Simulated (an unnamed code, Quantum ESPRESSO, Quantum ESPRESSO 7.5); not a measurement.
**Work function of Y(0001), 4 layers, one monolayer of Ga on fcc sites**

Wanted: work functions and the surface dipole of Y(0001), 4 layers, one monolayer of Ga on fcc sites at several levels, with their cost.

Main program and level: Quantum ESPRESSO 7.5; plane-wave DFT, PBE, GBRV ultrasoft pseudopotentials (geometry and cross-check by the unnamed code with PAW datasets; geometry under PBE).

## Step 1: The starting structure

The cell holds 5 atoms: 4 Y and 1 Ga. Cell: a = 3.650 Å, b = 3.650 Å, c = 27.601 Å, α = 90.0°, β = 90.0°, γ = 60.0°. It derives from Y. Vacuum lies along c.

Coordinates:

```cif
data_structure
_symmetry_space_group_name_H-M 'P 1'
_symmetry_Int_Tables_number 1
_cell_length_a 3.6500
_cell_length_b 3.6500
_cell_length_c 27.6012
_cell_angle_alpha 90.000
_cell_angle_beta 90.000
_cell_angle_gamma 60.000
_cell_volume 318.45
loop_
_atom_site_label
_atom_site_type_symbol
_atom_site_fract_x
_atom_site_fract_y
_atom_site_fract_z
_atom_site_occupancy
Y1 Y 0.66667 0.66667 0.30071 1
Y2 Y 0.00000 0.00000 0.40459 1
Y3 Y 0.66667 0.66667 0.50846 1
Y4 Y 0.00000 0.00000 0.61234 1
Ga5 Ga 0.33333 0.33333 0.69569 1
```

## Step 2: Relaxation with the unnamed code

The geometry comes first, from a plane-wave PAW code, so that the later runs on this slab share one structure.

File input.yaml:

```yaml
crystal:
  lattice:
    - [3.65, 0.0, 0.0]
    - [1.825, 3.1609927238, 0.0]
    - [0.0, 0.0, 27.601225]
  atoms:
    - { symbol: "Y", position: [0.6666666667, 0.6666666667, 0.3007112909] }
    - { symbol: "Y", position: [0.0, 0.0, 0.4045862095] }
    - { symbol: "Y", position: [0.6666666667, 0.6666666667, 0.5084611281] }
    - { symbol: "Y", position: [0.0, 0.0, 0.6123360467] }
    - { symbol: Ga, position: [0.3333333333, 0.3333333333, 0.6956937684] }
kpoints:
  mp_grid: { grid: [6, 6, 1] }
hamiltonian:
  xc: pbe
scf:
  occupations: { method: fermi_dirac, width: 0.1 }
  convergence: { dr2_threshold: 1.0e-08 }
efield:
  axis: 3
  dipole_correction: true
  ramp_position: 0.97
  ramp_width: 0.04
relax:
  f_tol: 0.01
  constraints: [{ sites: [0, 1] }]
output:
  write_potential: true
  write_density: true
  volumetric_format: npy
```

On the command line:

```sh
dft run input.yaml --threads 4 --pin off --max-ram 8192MiB --backend cpu --events-out ev --progress --plain --runs-dir out
```

Numbers of over 12 decimals in the logs are rounded to 6 here.

Log:

```text
Engine: dft, aarch64-unknown-linux-gnu
Pseudopotentials: kind: paw
Pseudopotential: Y, paw, valence charge 11, recommended cutoff 420 eV (normal), Y.paw
Pseudopotential: Ga, paw, valence charge 13, recommended cutoff 420 eV (normal), Ga.paw
Functional definition: PBE
  parameter kappa = 0.804
  parameter beta = 0.066725
  exchange = pbe_x(kappa = kappa, mu = beta*pi^2/3)
  correlation = pbe_c(beta = beta)
Crystal: 5 atoms, lattice volume = 318.453 Å³
Basis set: ecut = 420 eV, 6105 PW (Γ), exchange–correlation on 50×50×384 points (8 copies of the dense FFT grid, shifted against one another)
Bands: 35, of which v1, the nominal top of the filled ones, is band 29 counted from 1 (28 counted from 0)
Symmetry: 6 space group operations
Space group: P3m1 (ITA 156), of the structure as read, at distance tolerance 6.8e-5 Å
k-points: 7 of 36 (time reversal used)
Non-local potential: Y, projectors of the file, l = 0: 3, l = 1: 2, l = 2: 2, l = 3: 1
Non-local potential: Ga, projectors of the file, l = 0: 2, l = 1: 2, l = 2: 3, l = 3: 1
PAW form: soft (Blöchl's): semilocal exchange-correlation on the pseudo side does not see the compensation charge
PAW one-centre angular grid: Y, 590 points (default); XC on 64 Gauss nodes
PAW one-centre angular grid: Ga, 590 points (default); XC on 64 Gauss nodes
Initial density: superposition of atomic densities (neutral atoms: chi_scale 0, normalization atom), corrected by the library's trained network
Initial wavefunctions: pseudopotential atomic-orbital guess
Functional: x = pbe(κ = 0.804, μ = 0.219515), c = pbe(β = 0.066725)
SCF iter   1: F=—  HF=-19176.719495 eV  |F-HF|=—  |Δ(HF+E_count)|=         —  Δρ=5.60e-3  dr2=7.56e0  ethr=1.77e-3  p=-0.057 e·Å  D=-3.27e-2 V/Å  ΔV_dip=0.90 eV  dr2_dipole=4.32e0  V_vac-E_F(+/−)=4.02/3.12 eV  ⟨swp⟩=6.9  Hψ=2091  notcnv=0
efield: sawtooth ramp at fractional position 0.9700 (set: `efield.ramp_position`, or a place that a band, a saddle search or an elastic batch's reference lends), width 0.0400; the density the first Hamiltonian is built on has a dipole p = -0.057 e·Å; the dipole correction subtracts the counter field D = -3.27e-2 V/Å, which shifts the + side's vacuum level by +0.90 eV against the − side's; the planar-averaged density in the ramp window peaks in size at 3.6e-5 e/Å³
automatic band count: the SCF goes on with 41 bands, as 35 were too few: the levels above may hold too much charge
preconditioner: auto → LDOS  [metal: Δε(μ)=0.006 eV  Ē_g=3.475 eV  σ=0.100 eV  W_gap=0.02  n_scr=46 (ndim 8)  ℏωp=8.1 eV  f_vac=0.453  D(μ)=9.30/eV (n_scr^D=86)  β→1.0]
SCF iter   2: F=—  HF=-19176.633451 eV  |F-HF|=—  |Δ(HF+E_count)|=   8.60e-2  Δρ=1.51e-3  dr2=2.79e-2  ethr=1.77e-3  p=-0.053 e·Å  D=-3.04e-2 V/Å  ΔV_dip=0.84 eV  dr2_dipole=5.38e-3  V_vac-E_F(+/−)=4.11/3.27 eV  ⟨swp⟩=1.0  Hψ=343  notcnv=0
SCF iter   3: F=—  HF=-19176.632502 eV  |F-HF|=—  |Δ(HF+E_count)|=   9.49e-4  Δρ=7.91e-4  dr2=2.45e-2  ethr=4.89e-5  p=-0.052 e·Å  D=-2.93e-2 V/Å  ΔV_dip=0.81 eV  dr2_dipole=7.02e-3  V_vac-E_F(+/−)=4.11/3.31 eV  ⟨swp⟩=2.3  Hψ=472  notcnv=0
SCF iter   4: F=—  HF=-19176.631802 eV  |F-HF|=—  |Δ(HF+E_count)|=   7.00e-4  Δρ=3.07e-4  dr2=2.68e-3  ethr=4.30e-5  p=-0.050 e·Å  D=-2.82e-2 V/Å  ΔV_dip=0.78 eV  dr2_dipole=7.76e-4  V_vac-E_F(+/−)=4.11/3.33 eV  ⟨swp⟩=1.9  Hψ=313  notcnv=0
SCF iter   5: F=—  HF=-19176.631720 eV  |F-HF|=—  |Δ(HF+E_count)|=   8.21e-5  Δρ=1.39e-4  dr2=2.41e-4  ethr=4.70e-6  p=-0.049 e·Å  D=-2.76e-2 V/Å  ΔV_dip=0.76 eV  dr2_dipole=2.94e-5  V_vac-E_F(+/−)=4.11/3.35 eV  ⟨swp⟩=2.0  Hψ=331  notcnv=0
SCF iter   6: F=—  HF=-19176.631695 eV  |F-HF|=—  |Δ(HF+E_count)|=   2.49e-5  Δρ=3.94e-5  dr2=2.38e-5  ethr=4.23e-7  p=-0.048 e·Å  D=-2.72e-2 V/Å  ΔV_dip=0.75 eV  dr2_dipole=9.93e-6  V_vac-E_F(+/−)=4.11/3.36 eV  ⟨swp⟩=2.0  Hψ=347  notcnv=0
SCF iter   7: F=—  HF=-19176.631701 eV  |F-HF|=—  |Δ(HF+E_count)|=   6.02e-6  Δρ=1.47e-5  dr2=3.66e-6  ethr=4.18e-8  p=-0.047 e·Å  D=-2.69e-2 V/Å  ΔV_dip=0.74 eV  dr2_dipole=7.75e-8  V_vac-E_F(+/−)=4.11/3.37 eV  ⟨swp⟩=1.9  Hψ=306  notcnv=0
SCF iter   8: F=—  HF=-19176.631884 eV  |F-HF|=—  |Δ(HF+E_count)|=   1.82e-4  Δρ=6.09e-6  dr2=5.09e-7  ethr=6.42e-9  p=-0.047 e·Å  D=-2.68e-2 V/Å  ΔV_dip=0.74 eV  dr2_dipole=1.57e-8  V_vac-E_F(+/−)=4.11/3.37 eV  ⟨swp⟩=2.0  Hψ=335  notcnv=0
SCF iter   9: F=—  HF=-19176.631884 eV  |F-HF|=—  |Δ(HF+E_count)|=   7.10e-8  Δρ=2.18e-6  dr2=7.60e-8  ethr=8.93e-10  p=-0.047 e·Å  D=-2.67e-2 V/Å  ΔV_dip=0.74 eV  dr2_dipole=9.60e-9  V_vac-E_F(+/−)=4.11/3.37 eV  ⟨swp⟩=2.3  Hψ=389  notcnv=0
SCF iter  10: F=—  HF=-19176.631884 eV  |F-HF|=—  |Δ(HF+E_count)|=   8.95e-9  Δρ=9.78e-7  dr2=2.27e-8  ethr=1.33e-10  p=-0.047 e·Å  D=-2.67e-2 V/Å  ΔV_dip=0.74 eV  dr2_dipole=1.39e-9  V_vac-E_F(+/−)=4.11/3.37 eV  ⟨swp⟩=2.1  Hψ=407  notcnv=0
SCF iter  11: F=-19176.631884 eV  HF=-19176.631884 eV  |F-HF|=4.62e-10  |Δ(HF+E_count)|=   1.09e-9  Δρ=3.55e-7  dr2=9.12e-10  ethr=1.75e-11  p=-0.047 e·Å  D=-2.67e-2 V/Å  ΔV_dip=0.74 eV  dr2_dipole=3.30e-11  V_vac-E_F(+/−)=4.11/3.37 eV  ⟨swp⟩=8.0  Hψ=1506  notcnv=0
SCF 1 converged in 11 iterations: F = -19176.631884 eV  dr2 = 9.12e-10
  greatest PAW one-centre occupation: 0.995 electrons in one spin orbital (limit 2), on the Ga atom at site 4 (counted from 0), in its partial waves of l = 2
relax step   1: F+E_penalty+E_count = -19176.63188367 eV  Δ(F+E_penalty+E_count) = +0.000e0 eV  max|allowed force component| = 3.226e-1 eV/Å  Δτ_max = 0.0000 Å  (11 SCF iters, accepted)
Bands: 41, of which v1, the nominal top of the filled ones, is band 29 counted from 1 (28 counted from 0)
Initial density: handed on by an earlier stage of this run
Initial wavefunctions: those handed on with the density
iter 1 solved again at ethr=3.02e-4 eV; its pass at ethr=3.10e-3 eV (dr2=1.72e-1 eV) is discarded
SCF iter   1: F=—  HF=-19176.658318 eV  |F-HF|=—  |Δ(HF+E_count)|=         —  Δρ=1.91e-3  dr2=1.83e-1  ethr=3.02e-4  p=-0.047 e·Å  D=-2.67e-2 V/Å  ΔV_dip=0.74 eV  dr2_dipole=1.99e-2  V_vac-E_F(+/−)=4.11/3.37 eV  ⟨swp⟩=1.0  Hψ=860  notcnv=0
efield: sawtooth ramp at fractional position 0.9700 (set: `efield.ramp_position`, or a place that a band, a saddle search or an elastic batch's reference lends), width 0.0400; the density the first Hamiltonian is built on has a dipole p = -0.047 e·Å; the dipole correction subtracts the counter field D = -2.67e-2 V/Å, which shifts the + side's vacuum level by +0.74 eV against the − side's; the planar-averaged density in the ramp window peaks in size at 4.3e-6 e/Å³
[...]
SCF iter   5: F=—  HF=-19176.647921 eV  |F-HF|=—  |Δ(HF+E_count)|=   4.82e-6  Δρ=6.82e-5  dr2=1.99e-5  ethr=4.13e-7  p=-0.047 e·Å  D=-2.69e-2 V/Å  ΔV_dip=0.74 eV  dr2_dipole=1.96e-7  V_vac-E_F(+/−)=4.12/3.38 eV  ⟨swp⟩=2.0  Hψ=374  notcnv=0
SCF iter   6: F=—  HF=-19176.647915 eV  |F-HF|=—  |Δ(HF+E_count)|=   6.16e-6  Δρ=2.25e-5  dr2=4.01e-6  ethr=3.50e-8  p=-0.047 e·Å  D=-2.68e-2 V/Å  ΔV_dip=0.74 eV  dr2_dipole=1.57e-9  V_vac-E_F(+/−)=4.12/3.38 eV  ⟨swp⟩=2.0  Hψ=383  notcnv=0
SCF iter   7: F=—  HF=-19176.648102 eV  |F-HF|=—  |Δ(HF+E_count)|=   1.87e-4  Δρ=8.82e-6  dr2=7.97e-7  ethr=7.04e-9  p=-0.047 e·Å  D=-2.68e-2 V/Å  ΔV_dip=0.74 eV  dr2_dipole=2.58e-8  V_vac-E_F(+/−)=4.12/3.38 eV  ⟨swp⟩=2.4  Hψ=425  notcnv=0
SCF iter   8: F=—  HF=-19176.648102 eV  |F-HF|=—  |Δ(HF+E_count)|=   1.12e-8  Δρ=2.10e-6  dr2=3.80e-8  ethr=1.40e-9  p=-0.047 e·Å  D=-2.68e-2 V/Å  ΔV_dip=0.74 eV  dr2_dipole=1.28e-9  V_vac-E_F(+/−)=4.11/3.38 eV  ⟨swp⟩=2.3  Hψ=388  notcnv=0
SCF iter   9: F=-19176.648102 eV  HF=-19176.648102 eV  |F-HF|=2.74e-9  |Δ(HF+E_count)|=   2.55e-8  Δρ=8.39e-7  dr2=5.66e-9  ethr=1.75e-11  p=-0.047 e·Å  D=-2.68e-2 V/Å  ΔV_dip=0.74 eV  dr2_dipole=6.08e-11  V_vac-E_F(+/−)=4.11/3.38 eV  ⟨swp⟩=8.9  Hψ=1674  notcnv=0
SCF 2 converged in 9 iterations: F = -19176.648102 eV  dr2 = 5.66e-9
relax step   2: F+E_penalty+E_count = -19176.64810205 eV  Δ(F+E_penalty+E_count) = -1.622e-2 eV  max|allowed force component| = 2.863e-2 eV/Å  Δτ_max = 0.0533 Å  (9 SCF iters, accepted)
SCF iter   1: F=—  HF=-19176.648362 eV  |F-HF|=—  |Δ(HF+E_count)|=         —  Δρ=3.58e-4  dr2=1.10e-2  ethr=2.31e-4  p=-0.047 e·Å  D=-2.68e-2 V/Å  ΔV_dip=0.74 eV  dr2_dipole=3.07e-3  V_vac-E_F(+/−)=4.12/3.38 eV  ⟨swp⟩=2.0  Hψ=490  notcnv=0
efield: sawtooth ramp at fractional position 0.9700 (set: `efield.ramp_position`, or a place that a band, a saddle search or an elastic batch's reference lends), width 0.0400; the density the first Hamiltonian is built on has a dipole p = -0.047 e·Å; the dipole correction subtracts the counter field D = -2.68e-2 V/Å, which shifts the + side's vacuum level by +0.74 eV against the − side's; the planar-averaged density in the ramp window peaks in size at 4.5e-6 e/Å³
preconditioner: auto → LDOS  [metal: Δε(μ)=0.057 eV  Ē_g=3.445 eV  σ=0.100 eV  W_gap=0.14  n_scr=46 (ndim 8)  ℏωp=8.1 eV  f_vac=0.456  D(μ)=9.50/eV (n_scr^D=86)  β→1.0]
SCF iter   2: F=—  HF=-19176.648120 eV  |F-HF|=—  |Δ(HF+E_count)|=   2.42e-4  Δρ=1.02e-4  dr2=1.47e-4  ethr=1.93e-5  p=-0.047 e·Å  D=-2.67e-2 V/Å  ΔV_dip=0.74 eV  dr2_dipole=3.61e-5  V_vac-E_F(+/−)=4.11/3.38 eV  ⟨swp⟩=1.0  Hψ=343  notcnv=0
SCF iter   3: F=—  HF=-19176.648134 eV  |F-HF|=—  |Δ(HF+E_count)|=   1.37e-5  Δρ=7.18e-5  dr2=6.60e-5  ethr=2.58e-7  p=-0.047 e·Å  D=-2.67e-2 V/Å  ΔV_dip=0.74 eV  dr2_dipole=4.24e-8  V_vac-E_F(+/−)=4.11/3.38 eV  ⟨swp⟩=2.0  Hψ=399  notcnv=0
SCF iter   4: F=—  HF=-19176.648124 eV  |F-HF|=—  |Δ(HF+E_count)|=   1.01e-5  Δρ=2.81e-5  dr2=4.67e-6  ethr=1.16e-7  p=-0.047 e·Å  D=-2.67e-2 V/Å  ΔV_dip=0.74 eV  dr2_dipole=4.06e-7  V_vac-E_F(+/−)=4.11/3.37 eV  ⟨swp⟩=2.0  Hψ=336  notcnv=0
SCF iter   5: F=—  HF=-19176.648305 eV  |F-HF|=—  |Δ(HF+E_count)|=   1.82e-4  Δρ=1.10e-5  dr2=6.70e-7  ethr=8.20e-9  p=-0.047 e·Å  D=-2.66e-2 V/Å  ΔV_dip=0.74 eV  dr2_dipole=3.25e-7  V_vac-E_F(+/−)=4.11/3.38 eV  ⟨swp⟩=2.0  Hψ=377  notcnv=0
SCF iter   6: F=—  HF=-19176.648305 eV  |F-HF|=—  |Δ(HF+E_count)|=   1.32e-8  Δρ=3.05e-6  dr2=1.10e-7  ethr=1.18e-9  p=-0.047 e·Å  D=-2.66e-2 V/Å  ΔV_dip=0.73 eV  dr2_dipole=4.15e-9  V_vac-E_F(+/−)=4.11/3.38 eV  ⟨swp⟩=2.0  Hψ=389  notcnv=0
SCF iter   7: F=—  HF=-19176.648305 eV  |F-HF|=—  |Δ(HF+E_count)|=   2.81e-8  Δρ=9.05e-7  dr2=1.22e-8  ethr=1.93e-10  p=-0.047 e·Å  D=-2.66e-2 V/Å  ΔV_dip=0.73 eV  dr2_dipole=1.88e-11  V_vac-E_F(+/−)=4.11/3.38 eV  ⟨swp⟩=1.6  Hψ=294  notcnv=0
SCF iter   8: F=-19176.648305 eV  HF=-19176.648305 eV  |F-HF|=8.84e-10  |Δ(HF+E_count)|=   3.64e-9  Δρ=2.84e-7  dr2=1.19e-9  ethr=1.75e-11  p=-0.047 e·Å  D=-2.66e-2 V/Å  ΔV_dip=0.73 eV  dr2_dipole=5.95e-12  V_vac-E_F(+/−)=4.11/3.38 eV  ⟨swp⟩=8.0  Hψ=1500  notcnv=0
SCF 3 converged in 8 iterations: F = -19176.648305 eV  dr2 = 1.19e-9
relax step   3: F+E_penalty+E_count = -19176.64830525 eV  Δ(F+E_penalty+E_count) = -2.032e-4 eV  max|allowed force component| = 4.941e-3 eV/Å  Δτ_max = 0.0181 Å  (8 SCF iters, accepted)
NSCF: frozen V_eff on 7 k-points
the band table was solved once a step of the walk had ended and its energy, with any forces and stress, was formed, with the checks that follow a solve (1315 applications of the Hamiltonian). They found nothing against the state; the energy, forces and stress were not computed again (output.eigenvalues in the input reference)
WARN: The output density's exchange-correlation potential varies sharply where the density is thin. Do not read a vacuum level from v_tot or v_xc, or from such a field of the output density. On a cell that repeats whose density bears no net charge and no dipole along the vacuum's axis use v_es (v_loc + v_h of the components); under efield.dipole_correction with no amplitude use v_es + v_field, which holds any externa [...]
SCF converged after 8 iterations
Free energy (F): -19176.648305 eV
Harris-Foulkes:  -19176.648305 eV  (|F-HF|=8.84e-10)
Internal energy: -19176.347384 eV  (E = F + TS)
E sigma→0 (E₀):  -19176.497845 eV
Entropy (-TS):   -0.300921 eV (-60.184 meV/atom)
Fermi energy:    2.529876 eV
Dipole field:    D = -0.026620 V/Å  (p = -0.046848 e·Å, saw-weighted, corrected)
Work function:   Φ+ = 4.1100 eV   Φ− = 3.3752 eV
Levels:          The Fermi level and band energies are counted from a zero that moves with the ramp; work functions are not
--- Per-component energies (eV) ---
  E_band       = -916.850027
  E_kinetic    = 1329.127325
  E_local      = -34495.177499  (includes V_loc(G=0)·N_el)
  E_nonlocal   = 621.611205
  E_hartree    = 16545.956361
  E_xc         = -758.539466
  E_vxc        = -848.635721  (∫ρ·V_xc dr)
  E_paw        = -13285.663261  (= ΣΔE_a)
  E_vpaw       = -616.560928  (= ΣTr[D̂ρ^β])
  E_aug_tail   = -0.000099  (compensation charges beyond the density's cutoff)
  E_efield     = 0.000624  (sawtooth field / dipole correction)
  E_vefield    = 0.870004  (∫n·V_field dr)
  E_ewald      = 10866.337428
  E_smearing   = -0.300921  (= −TS)
  E_closure    = 0.000000  (closes the sum)
  Σ components = -19176.648305   (vs F -19176.648305, Δ=0.00e0)
--- Forces (eV/Å), atoms counted from 1 ---
  atom   1  Y      0.00000000     0.00000000     0.17949792
  atom   2  Y      0.00000000    -0.00000000    -0.17719450
  atom   3  Y      0.00000000     0.00000000    -0.00149299
  atom   4  Y      0.00000000     0.00000000    -0.00494105
  atom   5  Ga    -0.00000000     0.00000000     0.00413155
  max |Σ_I F_I| component: 9.26e-7 eV/Å
--- Band table (eV; the first three rows and the last of 7) ---
  k-point 0: bands = [... 25 lower, 0.4914, 2.6932, 2.9954, 3.2950, 3.7340, 4.0804, 4.0804, 4.2238, ... 8 higher]
  k-point 1: bands = [... 25 lower, 1.0072, 2.6092, 2.7094, 2.9512, 3.3916, 3.4617, 3.7167, 3.9835, ... 8 higher]
  k-point 2: bands = [... 25 lower, 1.6378, 1.9913, 2.2308, 2.4417, 2.6552, 2.8920, 3.5425, 3.7329, ... 8 higher]
  k-point 6: bands = [... 25 lower, 1.9374, 2.0173, 2.0845, 2.1262, 2.4660, 2.8093, 3.0196, 3.0716, ... 8 higher]
--- Relaxed structure (3 steps of the walk, 3 accepted, 0 SCFs on fresh bases) ---
  F+E_penalty+E_count = -19176.64830525 eV   max|allowed force component| = 4.941e-3 eV/Å
  atoms:
    - { symbol: Y, position: [0.666667, 0.666667, 0.3007112909] }
    - { symbol: Y, position: [-1.850371707762447e-17, -1.850371707762447e-17, 0.404586] }
    - { symbol: Y, position: [0.666667, 0.666667, 0.508328] }
    - { symbol: Y, position: [-1.850371707762447e-17, -1.8503717077624468e-17, 0.613831] }
    - { symbol: Ga, position: [0.333333, 0.333333, 0.693105] }
```

It took 12 s on 4 threads of Arm Neoverse N1, shared host; peak memory 0.63 GiB; 46 s of CPU time.

Relaxation path:

```
step  energy less that of the first step (eV)  largest force component (eV/Å)
   1                                   0.0000                          0.3226
   2                                  -0.0162                          0.0286
   3                                  -0.0164                          0.0049
```

Forces are held to the 6 operations that the run works with; a distortion that breaks them can't arise in this run.

The atoms that moved most (Å):

| atom | dx | dy | dz | length |
| --- | --- | --- | --- | --- |
| Ga5 | 0.000 | 0.000 | -0.071 | 0.071 |
| Y4 | 0.000 | 0.000 | 0.041 | 0.041 |

The relaxed structure:

```xyz
5
Lattice="3.6500 0.0000 0.0000 1.8250 3.1610 0.0000 0.0000 0.0000 27.6012" Properties=species:S:1:pos:R:3
Y     3.6500    2.1073    8.3000
Y     0.0000    0.0000   11.1671
Y     3.6500    2.1073   14.0305
Y     0.0000    0.0000   16.9425
Ga    1.8250    1.0537   19.1306
```

The relaxation lowers the energy by 3 meV an atom. Held were the atoms numbered 1 and 2; the forces quoted are those on the free ones.

Numbers from this step:

```
free energy                     : -19176.6483 eV
energy at zero smearing         : -19176.4978 eV
smearing term TS                : 0.3009 eV
Fermi energy                    : 2.530 eV
symmetry operations             : 6
work function of the upper face : 4.110 eV
work function of the lower face : 3.375 eV
dipole along the normal         : -0.04685 e·Å
```

(Continued in part 2 of 6.)

[Logs are printed without paths, hosts, clocks, repeated set-up lines and the standing remarks that a program may print on its own settings, such as how far it seeks lower states.]

[Hosts, paths, dates, database ids (printed as entryN), source tags and the programs' standing remarks are cut or masked in the printed files.]

[Maps of the electrostatic potential energy from the unnamed code leave out the sawtooth potential of an applied field or a dipole correction, so their vacuum need not be flat; planar profiles and work functions include it.]
